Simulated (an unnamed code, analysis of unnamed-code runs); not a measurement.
# Migration in CsLi2Cl3 (Immm): V_Cs hop (4.5 Å), charge −1

Aim: the barrier of one jump in CsLi2Cl3 (Immm) at charge −1: V_Cs hop (4.5 Å). The model is a cell of 72 host atoms with 1 Cs taken out; Cs is the atom that moves.

Main program and level: unnamed code; plane-wave PAW DFT, PBEsol; nudged elastic band between two relaxed defect structures at fixed charge in a uniform background.

## (1) Starting point

The cell holds 71 atoms: 11 Cs, 24 Li and 36 Cl. Its edges and angles: a = 13.503 Å, b = 11.191 Å, c = 12.249 Å, α = 90.0°, β = 90.0°, γ = 66.3°. It derives from CsLi2Cl3 (space group Immm). Nearest the centre at fractional (0.667, 0.500, 0.500): Cs50 at 2.25 Å, Cl69 at 2.56 Å, Cl47 at 2.56 Å, Cl60 at 2.79 Å, Cl64 at 2.79 Å, Li57 at 3.48 Å, Li53 at 3.48 Å, Li31 at 3.48 Å. The cell carries charge −1.

The cell's shortest repeat is 11.2 Å.

## (2) Relaxation of the start point, charge −1

A barrier is counted from a minimum, so both ends are relaxed first. Small random displacements break the symmetry of the ideal sites, so that the defect can distort if it gains by it. The charge of −1 is set by the electron count, and a uniform background keeps the cell neutral.

qm1.start/input.yaml

```yaml
crystal:
  lattice:
    - [13.50322694, 0.0, 0.0]
    - [4.50107565, 10.24633985, 0.0]
    - [0.0, 0.0, 12.2489163]
  atoms:
    - { symbol: Cs, position: [0.0, 0.0, 0.5] }
    - { symbol: Cs, position: [0.08333333, 0.25, 0.0] }
    - { symbol: Cs, position: [0.16666667, 0.5, 0.5] }
    - { symbol: Cs, position: [0.25, 0.75, 0.0] }
    - { symbol: Li, position: [0.0, 0.0, 0.80716509] }
    - { symbol: Li, position: [0.08333333, 0.25, 0.30716509] }
    - { symbol: Li, position: [0.16666667, 0.5, 0.80716509] }
    - { symbol: Li, position: [0.25, 0.75, 0.30716509] }
    - { symbol: Li, position: [0.0, 0.0, 0.19283491] }
    - { symbol: Li, position: [0.08333333, 0.25, 0.69283491] }
    - { symbol: Li, position: [0.16666667, 0.5, 0.19283491] }
    - { symbol: Li, position: [0.25, 0.75, 0.69283491] }
    - { symbol: Cl, position: [0.0, 0.5, 0.27206984] }
    - { symbol: Cl, position: [0.08333333, 0.75, 0.77206984] }
    - { symbol: Cl, position: [0.16666667, 0.0, 0.27206984] }
    - { symbol: Cl, position: [0.25, 0.25, 0.77206984] }
    - { symbol: Cl, position: [0.0, 0.5, 0.72793016] }
    - { symbol: Cl, position: [0.08333333, 0.75, 0.22793016] }
    - { symbol: Cl, position: [0.16666667, 0.0, 0.72793016] }
    - { symbol: Cl, position: [0.25, 0.25, 0.22793016] }
    - { symbol: Cl, position: [0.0, 0.0, 0.0] }
    - { symbol: Cl, position: [0.08333333, 0.25, 0.5] }
    - { symbol: Cl, position: [0.16666667, 0.5, 0.0] }
    - { symbol: Cl, position: [0.25, 0.75, 0.5] }
    - { symbol: Cs, position: [0.33333333, 0.0, 0.5] }
    - { symbol: Cs, position: [0.41666667, 0.25, 0.0] }
    - { symbol: Cs, position: [0.58333333, 0.75, 0.0] }
    - { symbol: Li, position: [0.33333333, 0.0, 0.80716509] }
    - { symbol: Li, position: [0.41666667, 0.25, 0.30716509] }
    - { symbol: Li, position: [0.5, 0.5, 0.80716509] }
    - { symbol: Li, position: [0.58333333, 0.75, 0.30716509] }
    - { symbol: Li, position: [0.33333333, 0.0, 0.19283491] }
    - { symbol: Li, position: [0.41666667, 0.25, 0.69283491] }
    - { symbol: Li, position: [0.5, 0.5, 0.19283491] }
    - { symbol: Li, position: [0.58333333, 0.75, 0.69283491] }
    - { symbol: Cl, position: [0.33333333, 0.5, 0.27206984] }
    - { symbol: Cl, position: [0.41666667, 0.75, 0.77206984] }
    - { symbol: Cl, position: [0.5, 0.0, 0.27206984] }
    - { symbol: Cl, position: [0.58333333, 0.25, 0.77206984] }
    - { symbol: Cl, position: [0.33333333, 0.5, 0.72793016] }
    - { symbol: Cl, position: [0.41666667, 0.75, 0.22793016] }
    - { symbol: Cl, position: [0.5, 0.0, 0.72793016] }
    - { symbol: Cl, position: [0.58333333, 0.25, 0.22793016] }
    - { symbol: Cl, position: [0.33333333, 0.0, 0.0] }
    - { symbol: Cl, position: [0.41666667, 0.25, 0.5] }
    - { symbol: Cl, position: [0.5, 0.5, 0.0] }
    - { symbol: Cl, position: [0.58333333, 0.75, 0.5] }
    - { symbol: Cs, position: [0.66666667, 0.0, 0.5] }
    - { symbol: Cs, position: [0.75, 0.25, 0.0] }
    - { symbol: Cs, position: [0.83333333, 0.5, 0.5] }
    - { symbol: Cs, position: [0.91666667, 0.75, 0.0] }
    - { symbol: Li, position: [0.66666667, 0.0, 0.80716509] }
    - { symbol: Li, position: [0.75, 0.25, 0.30716509] }
    - { symbol: Li, position: [0.83333333, 0.5, 0.80716509] }
    - { symbol: Li, position: [0.91666667, 0.75, 0.30716509] }
    - { symbol: Li, position: [0.66666667, 0.0, 0.19283491] }
    - { symbol: Li, position: [0.75, 0.25, 0.69283491] }
    - { symbol: Li, position: [0.83333333, 0.5, 0.19283491] }
    - { symbol: Li, position: [0.91666667, 0.75, 0.69283491] }
    - { symbol: Cl, position: [0.66666667, 0.5, 0.27206984] }
    - { symbol: Cl, position: [0.75, 0.75, 0.77206984] }
    - { symbol: Cl, position: [0.83333333, 0.0, 0.27206984] }
    - { symbol: Cl, position: [0.91666667, 0.25, 0.77206984] }
    - { symbol: Cl, position: [0.66666667, 0.5, 0.72793016] }
    - { symbol: Cl, position: [0.75, 0.75, 0.22793016] }
    - { symbol: Cl, position: [0.83333333, 0.0, 0.72793016] }
    - { symbol: Cl, position: [0.91666667, 0.25, 0.22793016] }
    - { symbol: Cl, position: [0.66666667, 0.0, 0.0] }
    - { symbol: Cl, position: [0.75, 0.25, 0.5] }
    - { symbol: Cl, position: [0.83333333, 0.5, 0.0] }
    - { symbol: Cl, position: [0.91666667, 0.75, 0.5] }
total_charge: -1
basis:
  ecutwfc: 420
  xc_grid: 2
hamiltonian:
  xc: pbesol
kpoints:
  mp_grid: { grid: [1, 1, 1], shift: [0.25, 0.25, 0.25] }
scf:
  occupations: { method: fixed }
  max_iter: 150
output:
  forces: true
relax:
  f_tol: 0.02
  max_steps: 70
  random_displacement: { amplitude: 0.03, seed: 56 }
```

The run is started by

```console
> dft run input.yaml --threads 32 --pin off --max-ram 84787MiB --backend cuda --events-out ev --progress --plain --runs-dir out --max-vram 78GiB
```

Log:

```text
[...]
Engine: dft, aarch64-unknown-linux-gnu
[...]
Pseudopotential: Cs, paw, valence charge 9, recommended cutoff 420 eV (normal), Cs.paw
Pseudopotential: Li, paw, valence charge 3, recommended cutoff 420 eV (normal), Li.paw
Pseudopotential: Cl, paw, valence charge 7, recommended cutoff 420 eV (normal), Cl.paw
Functional definition: PBEsol
[...]
Crystal: 71 atoms, lattice volume = 1694.744 Å³
Basis set: ecut = 420 eV, 33169 PW (Γ), exchange–correlation on 192×150×180 points (8 copies of the dense FFT grid, shifted against one another)
Bands: 283, of which v1, the nominal top of the filled ones, is band 212 counted from 1 (211 counted from 0)
[...]
k-points: 1
[...]
automatic band count: iteration 3 solves 275 bands in place of 283: the levels show a gap, and the empty bands left out lie too high to hold charge; the band table lists the bands solved (type scf.n_e [...]
[...]
SCF iter   6: F=-104632.865173 eV  HF=-104632.865173 eV  |F-HF|=6.32e-7  |Δ(HF+E_count)|=   8.79e-6  Δρ=5.34e-6  dr2=7.02e-7  ethr=1.81e-9  ⟨swp⟩=4.0  Hψ=697  notcnv=0
SCF 1 converged in 6 iterations: F = -104632.865173 eV  dr2 = 7.02e-7
[...]
relax step   1: F+E_penalty+E_count = -104632.86517343 eV  Δ(F+E_penalty+E_count) = +0.000e0 eV  max|allowed force component| = 3.315e-1 eV/Å  Δτ_max = 0.0000 Å  (6 SCF iters, dr2 threshold 1.00e-5 eV [...]
[...]
SCF iter   1: F=—  HF=-104633.229475 eV  |F-HF|=—  |Δ(HF+E_count)|=         —  Δρ=3.47e-3  dr2=3.82e-1  ethr=8.70e-5  ⟨swp⟩=2.0  Hψ=760  notcnv=0  defer=61
[...]
SCF 4 converged in 6 iterations: F = -104633.166218 eV  dr2 = 6.39e-8
relax step   4: F+E_penalty+E_count = -104633.16621756 eV  Δ(F+E_penalty+E_count) = -1.570e-2 eV  max|allowed force component| = 1.473e-2 eV/Å  Δτ_max = 0.0438 Å  (6 SCF iters, accepted)
SCF converged after 6 iterations
[...]
```

It took 2.8 s on 1 × NVIDIA GB200 with 32 threads of Arm Neoverse V2, shared host; peak memory 1.4 GiB.

The steps of the relaxation:

| step | energy less that of the first step (eV) | largest force component (eV/Å) |
| --- | --- | --- |
| 1 | 0.0000 | 0.3315 |
| 2 | -0.2560 | 0.1107 |
| 3 | -0.2853 | 0.0548 |
| 4 | -0.3010 | 0.0147 |

The atoms that moved most (Å, from the sites as typed, ahead of the random displacement, the mean shift of all atoms taken out):

| atom | dx | dy | dz | length |
| --- | --- | --- | --- | --- |
| Cl64 | 0.046 | 0.002 | 0.094 | 0.105 |
| Li12 | 0.039 | -0.092 | -0.030 | 0.104 |
| Cl36 | -0.046 | 0.000 | -0.091 | 0.102 |
| Cl60 | 0.048 | -0.002 | -0.090 | 0.102 |
| Cl40 | -0.042 | -0.004 | 0.091 | 0.101 |
| Li57 | -0.035 | 0.088 | -0.031 | 0.100 |
| Li8 | 0.038 | -0.086 | 0.032 | 0.099 |
| Li53 | -0.035 | 0.086 | 0.031 | 0.098 |

Neighbours of Cs50 at the end:

| atom | distance (Å) |
| --- | --- |
| Cl47 | 3.339 |
| Cl69 | 3.341 |
| Cl71 | 3.458 |
| Cl22 | 3.477 |
| Cl60 | 3.573 |
| Cl64 | 3.574 |
| Cl17 | 3.624 |
| Cl13 | 3.625 |

Numbers from this step:

```
free energy                                                                                       : -104633.1662 eV
r.m.s. move of the farther half of the atoms                                                      : 0.04056 Å
largest move from the ideal geometry of this structure, a common shift of the far atoms taken out : 0.1064 Å
```

The relaxation gained 0.301 eV and ended with a largest force component of 0.015 eV/Å.

## (3) Relaxation of the end point, charge −1

The end point is relaxed in the same cell and settings, so that the two energies compare. Atoms more than 3.2 Å from the middle of the hop start where the first relaxation left them, the nearer ones on or close to their ideal places, with small random displacements.

qm1.end/input.yaml

```yaml
crystal:
  lattice:
    - [13.50322694, 0.0, 0.0]
    - [4.50107565, 10.24633985, 0.0]
    - [0.0, 0.0, 12.2489163]
  atoms:
    - { symbol: Cs, position: [-0.00040123, -0.00013508, 0.49993176] }
    - { symbol: Cs, position: [0.08429282, 0.24714088, 5.67e-05] }
[... 27 atom lines left out ...]
    - { symbol: Li, position: [0.4998689, 0.49985601, 0.80155269] }
    - { symbol: Li, position: [0.58347637, 0.74316958, 0.30976361] }
[... 2 atom lines left out ...]
    - { symbol: Li, position: [0.49983765, 0.49982348, 0.19858614] }
    - { symbol: Li, position: [0.58338113, 0.74293916, 0.69029988] }
[... 11 atom lines left out ...]
    - { symbol: Cl, position: [0.58333333, 0.75, 0.5] }
[... 2 atom lines left out ...]
    - { symbol: Cs, position: [0.5, 0.5, 0.5] }
[... 2 atom lines left out ...]
    - { symbol: Li, position: [0.74428134, 0.25851238, 0.30968933] }
[... 3 atom lines left out ...]
    - { symbol: Li, position: [0.74422133, 0.25868196, 0.69032462] }
    - { symbol: Li, position: [0.8347132, 0.50063471, 0.19221899] }
[... 1 atom line left out ...]
    - { symbol: Cl, position: [0.66666667, 0.5, 0.27206984] }
[... 3 atom lines left out ...]
    - { symbol: Cl, position: [0.66666667, 0.5, 0.72793016] }
[... 4 atom lines left out ...]
    - { symbol: Cl, position: [0.75, 0.25, 0.5] }
[... 1 atom line left out ...]
    - { symbol: Cl, position: [0.91491458, 0.74997091, 0.49995456] }
total_charge: -1
basis:
  ecutwfc: 420
  xc_grid: 2
hamiltonian:
  xc: pbesol
kpoints:
  mp_grid: { grid: [1, 1, 1], shift: [0.25, 0.25, 0.25] }
scf:
  occupations: { method: fixed }
  max_iter: 150
output:
  forces: true
relax:
  f_tol: 0.02
  max_steps: 70
  random_displacement: { amplitude: 0.01, seed: 56 }
```

Log:

```text
[...]
Crystal: 71 atoms, lattice volume = 1694.744 Å³
Basis set: ecut = 420 eV, 33169 PW (Γ), exchange–correlation on 192×150×180 points (8 copies of the dense FFT grid, shifted against one another)
Bands: 283, of which v1, the nominal top of the filled ones, is band 212 counted from 1 (211 counted from 0)
[...]
k-points: 1
[...]
SCF iter   6: F=-104632.802801 eV  HF=-104632.802801 eV  |F-HF|=5.58e-7  |Δ(HF+E_count)|=   8.86e-6  Δρ=5.26e-6  dr2=6.97e-7  ethr=1.75e-9  ⟨swp⟩=2.0  Hψ=780  notcnv=0
SCF 1 converged in 6 iterations: F = -104632.802801 eV  dr2 = 6.97e-7
[...]
relax step   1: F+E_penalty+E_count = -104632.80280113 eV  Δ(F+E_penalty+E_count) = +0.000e0 eV  max|allowed force component| = 5.611e-1 eV/Å  Δτ_max = 0.0000 Å  (6 SCF iters, dr2 threshold 1.00e-5 eV [...]
[...]
SCF 5 converged in 6 iterations: F = -104633.167491 eV  dr2 = 1.19e-8
[...]
relax step   5: F+E_penalty+E_count = -104633.16749136 eV  Δ(F+E_penalty+E_count) = -2.642e-3 eV  max|allowed force component| = 4.181e-3 eV/Å  Δτ_max = 0.0305 Å  (6 SCF iters, accepted)
SCF converged after 6 iterations
[...]
```

Elapsed: 4 s, on 1 × NVIDIA GB200 with 32 threads; peak memory 1.4 GiB; 13 s of CPU time.

The steps of the relaxation:

| step | energy less that of the first step (eV) | largest force component (eV/Å) |
| --- | --- | --- |
| 1 | 0.0000 | 0.5611 |
| 2 | -0.3242 | 0.1082 |
| 3 | -0.3580 | 0.0390 |
| 4 | -0.3620 | 0.0232 |
| 5 | -0.3647 | 0.0042 |

The atoms that moved most (Å, from the sites as typed, ahead of the random displacement):

| atom | dx | dy | dz | length |
| --- | --- | --- | --- | --- |
| Cs3 | -0.162 | -0.003 | -0.001 | 0.162 |
| Li10 | -0.047 | 0.129 | -0.028 | 0.140 |
| Cs48 | 0.009 | -0.136 | 0.000 | 0.137 |
| Li6 | -0.046 | 0.120 | 0.027 | 0.131 |
| Cl40 | 0.042 | 0.001 | -0.118 | 0.125 |
| Cl36 | 0.046 | -0.002 | 0.116 | 0.125 |
| Cl13 | 0.044 | 0.005 | -0.117 | 0.125 |
| Cl17 | 0.041 | 0.006 | 0.116 | 0.124 |

Neighbours of Cs50 at the end:

| atom | distance (Å) |
| --- | --- |
| Cl47 | 3.341 |
| Cl69 | 3.344 |
| Cl45 | 3.448 |
| Cl24 | 3.468 |
| Cl60 | 3.580 |
| Cl64 | 3.582 |
| Cl36 | 3.613 |
| Cl40 | 3.615 |

This step gave:

* free energy: -104633.1675 eV
* r.m.s. move of the farther half of the atoms: 0.02655 Å
* largest move from the ideal geometry of this structure, a common shift of the far atoms taken out: 0.1268 Å

The relaxation gained 0.365 eV and ended with a largest force component of 0.0042 eV/Å. The end lies 0.001 eV below the start.

(Continued in part 2 of 3.)

[Logs are printed without paths, hosts, clocks, repeated set-up lines and the standing remarks that a program may print on its own settings, such as how far it seeks lower states.]

[Hosts, paths, dates, database ids (printed as entryN), source tags and the programs' standing remarks are cut or masked in the printed files.]
